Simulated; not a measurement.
**CdO (model cell, started as layered BN type): from the cell to its phonons**

Task: relax CdO (model cell, started as layered BN type), then find its harmonic phonons.

Method: DFT LDA, scalar-relativistic, plane waves, PAW; PAW set soft_1.

The structure was built from a prototype and need not be the compound's stable phase.

**1. Set-up**

The structure is hexagonal, space group P6_3/mmc (No. 194). The conventional cell has a = 3.745 Å, b = 3.745 Å, c = 5.405 Å, α = 90.00°, β = 90.00°, γ = 120.00°. Nearest to Cd lie 5 O at 2.16 to 2.70 Å. Nearest to O lie 5 Cd at 2.16 to 2.70 Å. Farther neighbours and most contacts between anions are not listed.

**2. Bringing the structure to rest, k-mesh 15×15×8**

Harmonic phonons are second derivatives at a point where the forces vanish, and they are wanted at zero stress, so atoms and cell are relaxed first.

Input file input.yaml:

```yaml
crystal:
  lattice:
    - [3.74469, 0.0, 0.0]
    - [-1.87235, 3.243, 0.0]
    - [0.0, 0.0, 5.405]
  atoms:
    - { symbol: Cd, position: [0.333333, 0.666667, 0.25] }
    - { symbol: Cd, position: [0.666667, 0.333333, 0.75] }
    - { symbol: O, position: [0.666667, 0.333333, 0.25] }
    - { symbol: O, position: [0.333333, 0.666667, 0.75] }
kpoints:
  mp_grid: { grid: [15, 15, 8] }
hamiltonian:
  xc: lda
  pseudopotentials: { kind: paw, paw: { folder: soft_1 }, xc_functional: pbe }
scf:
  occupations: { method: gaussian, width: 0.1 }
output:
  forces: true
  stress: true
  eigenvalues: true
  write_density: true
  write_potential: true
  elf: true
  volumetric_format: npy
relax:
  adjacent_minimum: "off"
  f_tol: 0.005
  max_steps: 80
  cell: { stress_tol: 0.05 }
```

Started as:

```
$ dft run input.yaml --threads 4 --pin off --max-ram 10240MiB --backend cpu --events-out ev --progress --plain --runs-dir out
```

Numbers of over 12 decimals in the logs are rounded to 6 here.

The log of the run:

```text
Warning: the atoms were moved onto the symmetric positions of the space group found under crystal.symmetry.tolerance 1.0e-5 (fractional; no operation is sought that the atoms, as they stand in a round, miss by more than twice it, and no atom is moved by as much as it), and the run uses the moved positions. Before a round's move an operation carried an atom to 3.74e-6 Å from where it should land, the largest such dist [...]
Engine: dft, aarch64-unknown-linux-gnu
Pseudopotentials: kind: paw
Pseudopotential: Cd, paw, valence charge 20, recommended cutoff 420 eV (normal), soft_1/Cd.paw
Pseudopotential: O, paw, valence charge 6, recommended cutoff 420 eV (normal), soft_1/O.paw
Functional definition: SPW92
  exchange = slater_x
  correlation = pw_c
Crystal: 4 atoms, lattice volume = 65.638 Å³
Basis set: ecut = 420 eV, 1255 PW (Γ)
Bands: 32, of which v1, the nominal top of the filled ones, is band 26 counted from 1 (25 counted from 0)
Symmetry: 24 space group operations
Space group: P63/mmc (ITA 194), of the structure as read, at distance tolerance 4.0e-5 Å
k-points: 135 of 1800
Non-local potential: Cd, projectors of the file, l = 0: 3, l = 1: 2, l = 2: 2, l = 3: 1
Non-local potential: O, projectors of the file, l = 0: 2, l = 1: 2, l = 2: 1
PAW form: soft (Blöchl's): semilocal exchange-correlation on the pseudo side does not see the compensation charge
PAW frozen core: Cd, regenerated for the run's functional, and the local potential with it (the file was generated under x = pbe(κ = 0.804, μ = 0.219515), c = pbe(β = 0.066725))
PAW frozen core: O, regenerated for the run's functional, and the local potential with it (the file was generated under x = pbe(κ = 0.804, μ = 0.219515), c = pbe(β = 0.066725))
PAW one-centre angular grid: Cd, 590 points (default); XC on 64 Gauss nodes
PAW one-centre angular grid: O, 110 points (default); XC on 64 Gauss nodes
Initial density: superposition of atomic densities (chi_scale 0.1, normalization cell, long waves kept (reshape's long-wave potential 0.00 eV rms))
Initial wavefunctions: pseudopotential atomic-orbital guess
Functional: x = slater, c = lda
SCF iter   1: F=—  HF=-17346.037114 eV  |F-HF|=—  |Δ(HF+E_count)|=         —  Δρ=8.62e-2  dr2=3.70e0  ethr=3.10e-3  ⟨swp⟩=5.4  Hψ=16051  notcnv=0
preconditioner: auto → Resta (q_TF=auto, 2.624 Å⁻¹)  ε∞=5.0  [insulator: Δε(μ)=0.180 eV  Ē_g=13.687 eV  σ=0.100 eV  W_gap=0.80  n_scr=22 (ndim 8)  ℏωp=27.5 eV  f_vac=0.075  D(μ)=0.04/eV (n_scr^D=0)  ε∞_Penn≈5.0]
SCF iter   2: F=—  HF=-17345.085496 eV  |F-HF|=—  |Δ(HF+E_count)|=   9.52e-1  Δρ=2.65e-2  dr2=4.27e-1  ethr=3.10e-3  ⟨swp⟩=2.5  Hψ=8553  notcnv=0  defer=235
SCF iter   3: F=—  HF=-17345.039613 eV  |F-HF|=—  |Δ(HF+E_count)|=   4.59e-2  Δρ=1.31e-2  dr2=9.15e-2  ethr=8.21e-4  ⟨swp⟩=2.0  Hψ=6090  notcnv=0  defer=237
SCF iter   4: F=—  HF=-17345.032407 eV  |F-HF|=—  |Δ(HF+E_count)|=   7.21e-3  Δρ=3.44e-3  dr2=1.32e-2  ethr=1.76e-4  ⟨swp⟩=2.8  Hψ=6355  notcnv=0  defer=237
SCF iter   5: F=—  HF=-17345.030461 eV  |F-HF|=—  |Δ(HF+E_count)|=   1.95e-3  Δρ=1.21e-3  dr2=1.09e-3  ethr=2.53e-5  ⟨swp⟩=2.1  Hψ=6032  notcnv=0  defer=236
SCF iter   6: F=—  HF=-17345.030746 eV  |F-HF|=—  |Δ(HF+E_count)|=   2.84e-4  Δρ=2.54e-4  dr2=5.37e-5  ethr=2.10e-6  ⟨swp⟩=1.5  Hψ=4790  notcnv=0  defer=236
SCF iter   7: F=—  HF=-17345.030771 eV  |F-HF|=—  |Δ(HF+E_count)|=   2.52e-5  Δρ=4.94e-5  dr2=1.74e-6  ethr=1.03e-7  ⟨swp⟩=2.0  Hψ=6163  notcnv=0  defer=236
SCF iter   8: F=-17345.030771 eV  HF=-17345.030771 eV  |F-HF|=4.33e-9  |Δ(HF+E_count)|=   5.50e-8  Δρ=8.38e-6  dr2=4.63e-8  ethr=1.92e-10  ⟨swp⟩=11.1  Hψ=29447  notcnv=0
SCF 1 converged in 8 iterations: F = -17345.030771 eV  dr2 = 4.63e-8
  greatest PAW one-centre occupation: 1.000 electrons in one spin orbital (limit 2), on the Cd atom at site 1 (counted from 0), in its partial waves of l = 0
relax step   1: F+E_penalty+E_count = -17345.03077071 eV  Δ(F+E_penalty+E_count) = +0.000e0 eV  max|allowed force component| = 9.599e-17 eV/Å  Δτ_max = 0.0000 Å  P = -7.841 GPa  Ω = 65.638 Å³  (8 SCF iters, dr2 threshold 1.00e-7 eV, accepted)
Crystal: 4 atoms, lattice volume = 61.009 Å³
Basis set: ecut = 420 eV, 1205 PW (Γ)
Initial density: handed on by an earlier stage of this run
Initial wavefunctions: those handed on with the density
iter 1 solved again at ethr=1.43e-5 eV; its pass at ethr=3.10e-3 eV (dr2=7.44e-3 eV) is discarded
SCF iter   1: F=—  HF=-17345.263097 eV  |F-HF|=—  |Δ(HF+E_count)|=         —  Δρ=4.02e-3  dr2=7.25e-3  ethr=1.43e-5  ⟨swp⟩=2.2  Hψ=22378  notcnv=0
preconditioner: auto → Resta (q_TF=auto, 2.657 Å⁻¹)  ε∞=5.5  [insulator: Δε(μ)=0.269 eV  Ē_g=13.429 eV  σ=0.100 eV  W_gap=0.89  n_scr=22 (ndim 8)  ℏωp=28.5 eV  f_vac=0.108  D(μ)=0.03/eV (n_scr^D=0)  ε∞_Penn≈5.5]
SCF iter   2: F=—  HF=-17345.261093 eV  |F-HF|=—  |Δ(HF+E_count)|=   2.00e-3  Δρ=2.18e-3  dr2=2.10e-3  ethr=1.39e-5  ⟨swp⟩=2.8  Hψ=6883  notcnv=0
SCF iter   3: F=—  HF=-17345.260474 eV  |F-HF|=—  |Δ(HF+E_count)|=   6.20e-4  Δρ=5.14e-4  dr2=2.79e-4  ethr=4.03e-6  ⟨swp⟩=1.1  Hψ=4445  notcnv=0
SCF iter   4: F=—  HF=-17345.260411 eV  |F-HF|=—  |Δ(HF+E_count)|=   6.28e-5  Δρ=2.14e-4  dr2=2.33e-5  ethr=5.36e-7  ⟨swp⟩=2.0  Hψ=6064  notcnv=0
SCF iter   5: F=—  HF=-17345.260418 eV  |F-HF|=—  |Δ(HF+E_count)|=   7.50e-6  Δρ=1.22e-4  dr2=8.26e-6  ethr=4.48e-8  ⟨swp⟩=2.0  Hψ=6751  notcnv=0
SCF iter   6: F=—  HF=-17345.260417 eV  |F-HF|=—  |Δ(HF+E_count)|=   1.34e-6  Δρ=3.28e-5  dr2=4.26e-7  ethr=1.59e-8  ⟨swp⟩=2.0  Hψ=6724  notcnv=0
SCF iter   7: F=-17345.260417 eV  HF=-17345.260417 eV  |F-HF|=7.39e-9  |Δ(HF+E_count)|=   1.82e-7  Δρ=4.62e-6  dr2=1.26e-8  ethr=7.69e-10  ⟨swp⟩=8.1  Hψ=25630  notcnv=0
SCF 2 converged in 7 iterations: F = -17345.260417 eV  dr2 = 1.26e-8
relax step   2: F+E_penalty+E_count = -17345.26041718 eV  Δ(F+E_penalty+E_count) = -2.296e-1 eV  max|allowed force component| = 7.517e-17 eV/Å  Δτ_max = 0.0000 Å  P = -2.214 GPa  Ω = 61.009 Å³  energy of the carried Pulay correction = +9.947e-3 eV  (7 SCF iters, dr2 threshold 4.00e-7 eV, accepted)
Crystal: 4 atoms, lattice volume = 58.236 Å³
Basis set: ecut = 420 eV, 1169 PW (Γ)
iter 1 solved again at ethr=8.14e-6 eV; its pass at ethr=3.10e-3 eV (dr2=4.23e-3 eV) is discarded
SCF iter   1: F=—  HF=-17345.377626 eV  |F-HF|=—  |Δ(HF+E_count)|=         —  Δρ=3.75e-3  dr2=4.17e-3  ethr=8.14e-6  ⟨swp⟩=2.2  Hψ=22235  notcnv=0
preconditioner: auto → Resta (q_TF=auto, 2.677 Å⁻¹)  ε∞=5.5  [insulator: Δε(μ)=0.374 eV  Ē_g=13.716 eV  σ=0.100 eV  W_gap=0.92  n_scr=22 (ndim 8)  ℏωp=29.2 eV  f_vac=0.109  D(μ)=0.04/eV (n_scr^D=0)  ε∞_Penn≈5.5]
SCF iter   2: F=—  HF=-17345.376134 eV  |F-HF|=—  |Δ(HF+E_count)|=   1.49e-3  Δρ=1.96e-3  dr2=1.07e-3  ethr=8.01e-6  ⟨swp⟩=2.6  Hψ=6927  notcnv=0
SCF iter   3: F=—  HF=-17345.375737 eV  |F-HF|=—  |Δ(HF+E_count)|=   3.98e-4  Δρ=4.75e-4  dr2=1.56e-4  ethr=2.07e-6  ⟨swp⟩=2.3  Hψ=7626  notcnv=0
SCF iter   4: F=—  HF=-17345.375704 eV  |F-HF|=—  |Δ(HF+E_count)|=   3.27e-5  Δρ=2.01e-4  dr2=3.04e-5  ethr=3.00e-7  ⟨swp⟩=2.1  Hψ=6014  notcnv=0
SCF iter   5: F=—  HF=-17345.375702 eV  |F-HF|=—  |Δ(HF+E_count)|=   1.87e-6  Δρ=1.09e-4  dr2=4.91e-6  ethr=5.84e-8  ⟨swp⟩=2.1  Hψ=6686  notcnv=0
SCF iter   6: F=-17345.375702 eV  HF=-17345.375702 eV  |F-HF|=1.13e-7  |Δ(HF+E_count)|=   1.93e-7  Δρ=2.06e-5  dr2=2.50e-7  ethr=7.69e-10  ⟨swp⟩=6.0  Hψ=26871  notcnv=0
SCF 3 converged in 6 iterations: F = -17345.375702 eV  dr2 = 2.50e-7
relax step   3: F+E_penalty+E_count = -17345.37570242 eV  Δ(F+E_penalty+E_count) = -1.153e-1 eV  max|allowed force component| = 7.401e-17 eV/Å  Δτ_max = 0.0000 Å  P = +1.638 GPa  Ω = 58.236 Å³  energy of the carried Pulay correction = +1.632e-2 eV  (6 SCF iters, dr2 threshold 4.00e-7 eV, accepted)
[...]
relax step   4: F+E_penalty+E_count = -17345.40960566 eV  Δ(F+E_penalty+E_count) = -3.390e-2 eV  max|allowed force component| = 9.252e-17 eV/Å  Δτ_max = 0.0000 Å  P = +4.056 GPa  Ω = 56.860 Å³  energy of the carried Pulay correction = +1.966e-2 eV  (6 SCF iters, dr2 threshold 4.00e-7 eV, accepted)
[...]
relax step   5: F+E_penalty+E_count = -17345.42612994 eV  Δ(F+E_penalty+E_count) = -1.652e-2 eV  max|allowed force component| = 9.252e-17 eV/Å  Δτ_max = 0.0000 Å  P = -0.072 GPa  Ω = 58.542 Å³  energy of the carried Pulay correction = +1.576e-2 eV  (6 SCF iters, dr2 threshold 4.00e-7 eV, accepted)
[...]
relax step   6: F+E_penalty+E_count = -17345.42621371 eV  Δ(F+E_penalty+E_count) = -8.378e-5 eV  max|allowed force component| = 9.252e-17 eV/Å  Δτ_max = 0.0000 Å  P = +0.001 GPa  Ω = 58.511 Å³  energy of the carried Pulay correction = +1.583e-2 eV  (4 SCF iters, dr2 threshold 2.28e-8 eV, accepted)
[...]
relax step   7: F+E_penalty+E_count = -17345.42138700 eV  Δ(F+E_penalty+E_count) = +4.827e-3 eV  max|allowed force component| = 7.401e-17 eV/Å  Δτ_max = 0.0000 Å  P = -0.130 GPa  Ω = 58.511 Å³  stress off target by 3.04e-1 GPa  SCF on the basis re-selected at this cell (its energy is not comparable with the rows above)  (6 SCF iters)
[...]
relax step   8: F+E_penalty+E_count = -17345.42163835 eV  Δ(F+E_penalty+E_count) = -2.513e-4 eV  max|allowed force component| = 1.110e-16 eV/Å  Δτ_max = 0.0000 Å  P = -0.004 GPa  Ω = 58.455 Å³  energy of the carried Pulay correction = +1.458e-4 eV  (3 SCF iters, dr2 threshold 2.31e-7 eV, accepted)
iter 1 solved again at ethr=7.04e-8 eV; its pass at ethr=3.10e-3 eV (dr2=3.66e-5 eV) is discarded
SCF iter   1: F=—  HF=-17345.421471 eV  |F-HF|=—  |Δ(HF+E_count)|=         —  Δρ=2.05e-5  dr2=1.80e-7  ethr=7.04e-8  ⟨swp⟩=3.0  Hψ=26811  notcnv=0
preconditioner: auto → Resta (q_TF=auto, 2.676 Å⁻¹)  ε∞=5.5  [insulator: Δε(μ)=0.269 eV  Ē_g=13.667 eV  σ=0.100 eV  W_gap=0.93  n_scr=20 (ndim 8)  ℏωp=29.1 eV  f_vac=0.122  D(μ)=0.04/eV (n_scr^D=0)  ε∞_Penn≈5.5]
SCF iter   2: F=—  HF=-17345.421472 eV  |F-HF|=—  |Δ(HF+E_count)|=   7.17e-7  Δρ=7.80e-6  dr2=1.82e-8  ethr=3.45e-10  ⟨swp⟩=2.1  Hψ=6720  notcnv=0
SCF iter   3: F=—  HF=-17345.421472 eV  |F-HF|=—  |Δ(HF+E_count)|=  3.75e-10  Δρ=4.31e-6  dr2=7.32e-9  ethr=3.50e-11  ⟨swp⟩=1.1  Hψ=4381  notcnv=0
SCF iter   4: F=—  HF=-17345.421472 eV  |F-HF|=—  |Δ(HF+E_count)|=  5.35e-10  Δρ=6.48e-7  dr2=2.56e-10  ethr=1.41e-11  ⟨swp⟩=2.0  Hψ=6594  notcnv=0
SCF iter   5: F=-17345.421472 eV  HF=-17345.421472 eV  |F-HF|=0.00e0  |Δ(HF+E_count)|=  6.91e-11  Δρ=2.91e-7  dr2=3.92e-11  ethr=1.00e-12  ⟨swp⟩=5.0  Hψ=17631  notcnv=0
SCF 9 converged in 5 iterations: F = -17345.421472 eV  dr2 = 3.92e-11
relax step   9: F+E_penalty+E_count = -17345.42147196 eV  Δ(F+E_penalty+E_count) = +1.664e-4 eV  max|allowed force component| = 7.401e-17 eV/Å  Δτ_max = 0.0000 Å  P = -0.006 GPa  Ω = 58.455 Å³  stress off target by 1.44e-2 GPa  SCF on the basis re-selected at this cell (its energy is not comparable with the rows above)  (5 SCF iters)
basis re-selected at this cell: Δ(F+E_penalty+E_count) = +1.664e-4 eV, ΔP = -0.002 GPa vs the last step (what re-selecting the basis moved, of the pressure what is left beyond the Pulay correction that the steps carried, after the strain that the cell walked since its last selection, with what the two solves' SCF thresholds leave and, on support functions, any second-order correction that the steps lacked; it is no m [...]
SCF converged after 5 iterations
Free energy (F): -17345.421472 eV
Harris-Foulkes:  -17345.421472 eV  (|F-HF|=0.00e0)
Internal energy: -17345.421254 eV  (E = F + TS)
E sigma→0 (E₀):  -17345.421363 eV
Entropy (-TS):   -0.000217 eV (-0.054 meV/atom)
Fermi energy:    10.370031 eV
--- Per-component energies (eV) ---
  E_band       = -821.716564
  E_kinetic    = 1216.510769
  E_local      = -6996.254569  (includes V_loc(G=0)·N_el)
  E_nonlocal   = 367.475145
  E_hartree    = 3185.575883
  E_xc         = -451.505098
  E_vxc        = -572.453758  (∫ρ·V_xc dr)
  E_paw        = -8231.334970  (= ΣΔE_a)
  E_vpaw       = -1208.148209  (= ΣTr[D̂ρ^β])
  E_aug_tail   = 0.002042  (compensation charges beyond the density's cutoff)
  E_ewald      = -6437.617438
  E_core_change = 1.726982  (= ΣΔE_core)
  E_smearing   = -0.000217  (= −TS)
  E_closure    = -0.000000  (closes the sum)
  Σ components = -17345.421472   (vs F -17345.421472, Δ=0.00e0)
--- Forces (eV/Å), atoms counted from 1 ---
  atom   1  Cd    -0.00000000     0.00000000     0.00000000
  atom   2  Cd     0.00000000    -0.00000000     0.00000000
  atom   3  O     -0.00000000     0.00000000     0.00000000
  atom   4  O      0.00000000    -0.00000000     0.00000000
  max |Σ_I F_I| component: 7.40e-17 eV/Å
--- Stress (GPa, compression-positive) ---
       -0.001318      -0.000000      -0.000000
       -0.000000      -0.001318       0.000000
       -0.000000       0.000000      -0.014403
  P = ⅓ Tr σ = -0.0057 GPa (-0.057 kbar)
--- Band table (eV; the first three rows and the last of 135) ---
  k-point 0: bands = [... 22 lower, 9.2746, 9.2746, 9.9749, 9.9903, 9.9903, 14.5249, 18.5830, 20.5026, ... 2 higher]
  k-point 1: bands = [... 22 lower, 9.3196, 9.3196, 9.9818, 9.9818, 10.5496, 14.5588, 18.6704, 20.4405, ... 2 higher]
  k-point 2: bands = [... 22 lower, 9.4406, 9.4406, 9.9493, 9.9493, 11.5863, 14.5557, 19.0469, 20.3092, ... 2 higher]
  k-point 134: bands = [... 22 lower, 7.5115, 7.5115, 10.2592, 10.2592, 17.1539, 17.1539, 17.3052, 17.3052, ... 2 higher]
--- Relaxed structure (7 steps of the walk, 7 accepted, 2 SCFs on fresh bases) ---
  F+E_penalty+E_count = -17345.42147196 eV   max|allowed force component| = 7.401e-17 eV/Å   (the final SCF, on the basis selected at the relaxed cell)
  cell:  # Å, volume = 58.4550 Å³
    - [3.799208, 2.928776975306633e-6, 0.0]
    - [-1.899606, 3.290209, 0.0]
    - [0.0, 0.0, 4.676326]
  atoms:
    - { symbol: Cd, position: [0.333333, 0.666667, 0.25] }
    - { symbol: Cd, position: [0.666667, 0.333333, 0.75] }
    - { symbol: O, position: [0.666667, 0.333333, 0.25] }
    - { symbol: O, position: [0.333333, 0.666667, 0.75] }
```

Elapsed: 31 s, on 4 threads of Arm Neoverse V1, shared host; peak memory 0.51 GiB.

The steps of the relaxation:

```tsv
step	energy less that of the first step (eV)	largest force component (eV/Å)	pressure (GPa)	volume (Å³)
1	0.0000	0.0000	-7.84	65.64
2	-0.2296	0.0000	-2.21	61.01
3	-0.3449	0.0000	1.64	58.24
4	-0.3788	0.0000	4.06	56.86
5	-0.3954	0.0000	-0.07	58.54
6	-0.3954	0.0000	0.00	58.51
7*	-0.3906	0.0000	-0.13	58.51
8	-0.3909	0.0000	0.00	58.45
9*	-0.3907	0.0000	-0.01	58.45
```

Relaxation steps marked * repeat the geometry before them on a plane-wave basis chosen anew for their cell, so energy and pressure can jump there.

Forces are held to the 24 operations that the run works with; a distortion that breaks them can't arise in this run.

```tsv
cell as run	before	after	change
a (Å)	3.745	3.799	+1.5 %
b (Å)	3.745	3.799	+1.5 %
c (Å)	5.405	4.676	-13.5 %
volume (Å³/atom)	16.41	14.61	-10.9 %
```

Numbers from this step:

- pressure: -0.005679 GPa
- volume per atom: 14.61 Å³
- gap on the k-mesh: 0 eV

Valence density in the ac plane at fractional y = 0.333, with atoms of Cd and O within 0.2 Å of it. It is the smooth field of the valence electrons, not physical close to the nuclei.

Ten steps, logarithmic in the rise over the least value, from '_' (0 e/Å³) to '@' (22 e/Å³), each cell a mean:
```
______________..------::..__
____________..--++****==::..
__________..--++%%%%%%**==::
..__........==##@@@@@@##++::
..__..__....==**@@@@@@##++::
__________..--++##%%%%**--..
____________..--++**++==::..
______________..::::::....__
______________..........____
______________..::--::::..__
____..______..--==++++--::..
............::==**##**++--..
............::==**####++--..
............::==******==--..
____________..::======--::..
______________..::::::....__
______________..........____
```
Columns run along a (3.8 Å), rows up along c (4.7 Å). Atoms in or near the plane, at fractional coordinates: Cd at (0.67, 0.75), O at (0.67, 0.25).

Electrostatic potential energy in the ac plane at fractional y = 0.333, with atoms of Cd and O within 0.2 Å of it. With pseudopotentials it is smooth inside the atoms' cores, unlike the true potential.

Ten even steps from '0' (-25 eV) to '9' (15 eV), each cell a mean:
```
99999987655789
99999975333468
99999853211247
99999842100236
99999842100236
99999863212357
99999975333468
99999998766789
99999999989999
99999999988999
98889998422699
98788995000389
98778984000179
98888995000389
99889998534799
99999999989999
99999999988999
```
Columns run along a (3.8 Å; values clipped at the 3rd and 97th percentile), rows up along c (4.7 Å). Atoms in or near the plane, at fractional coordinates: Cd at (0.67, 0.75), O at (0.67, 0.25).

ELF in the ac plane at fractional y = 0.333, with atoms of Cd and O within 0.2 Å of it. It is the smooth field of the valence electrons, not physical close to the nuclei.

Ten even steps from '0' (0.06) to '9' (0.92), each cell a mean:
```
00000001111100
01110012333210
01321023576421
02331124799531
02331124798531
01221013465321
00110012333210
00000000111100
00000001111100
00000024666531
00110147888852
01110158767873
01110168645873
01110158767873
00100147888752
00000013555420
00000000111000
```
Columns run along a (3.8 Å), rows up along c (4.7 Å). Atoms in or near the plane, at fractional coordinates: Cd at (0.67, 0.75), O at (0.67, 0.25).

In this step the volume went from 16.41 to 14.61 Å³/atom.

**3. Bringing the structure to rest, k-mesh 12×12×10**

The relaxation is repeated from its end, on the mesh and smearing that suit the cell and gap now reached.

input.yaml, the sections that differ from step 2:

```yaml
crystal:
  lattice:
    - [3.7992075413, 2.9288e-06, 0.0]
    - [-1.8996063071, 3.2902087807, 0.0]
    - [0.0, 0.0, 4.6763259219]
  atoms:
    - { symbol: Cd, position: [0.3333333333, 0.6666666667, 0.25] }
    - { symbol: Cd, position: [0.6666666667, 0.3333333333, 0.75] }
    - { symbol: O, position: [0.6666666667, 0.3333333333, 0.25] }
    - { symbol: O, position: [0.3333333333, 0.6666666667, 0.75] }
kpoints:
  mp_grid: { grid: [12, 12, 10] }
output:
  forces: true
  stress: true
  eigenvalues: true
# hamiltonian, scf, relax: as in step 2
```

The log of the run:

```text
[...]
Crystal: 4 atoms, lattice volume = 58.455 Å³
Basis set: ecut = 420 eV, 1143 PW (Γ)
Bands: 32, of which v1, the nominal top of the filled ones, is band 26 counted from 1 (25 counted from 0)
Symmetry: 24 space group operations
[...]
k-points: 114 of 1440
[...]
--- Relaxed structure (1 steps of the walk, 1 accepted, 1 SCFs on fresh bases) ---
[...]
cell:  # Å, volume = 58.4550 Å³
    - [3.799208, 2.9288200903485956e-6, 0.0]
    - [-1.899606, 3.290209, 0.0]
    - [0.0, 0.0, 4.6763259219]
  atoms:
    - { symbol: Cd, position: [0.333333, 0.666667, 0.250000] }
    - { symbol: Cd, position: [0.666667, 0.333333, 0.75] }
    - { symbol: O, position: [0.666667, 0.333333, 0.250000] }
    - { symbol: O, position: [0.333333, 0.666667, 0.75] }
[key lines of the parts left out:]
SCF converged after 5 iterations
Free energy (F): -17345.421472 eV
Fermi energy:    10.343442 eV
P = ⅓ Tr σ = -0.0051 GPa (-0.051 kbar)
```

It took 5.9 s on 4 threads; peak memory 0.45 GiB; 22 s of CPU time.

Little changed from the start: no atom moved by 0.005 Å and no cell edge by 0.1 %.

Numbers from this step:

| Quantity | Value |
| --- | --- |
| pressure | -0.005071 GPa |

In this step the volume went from 14.61 to 14.61 Å³/atom.

[end of part 1 of 3]

[Logs are printed without paths, hosts, clocks, repeated set-up lines and the standing remarks that a program may print on its own settings, such as how far it seeks lower states.]

[Hosts, paths, dates, database ids (printed as entryN), source tags and the programs' standing remarks are cut or masked in the printed files.]
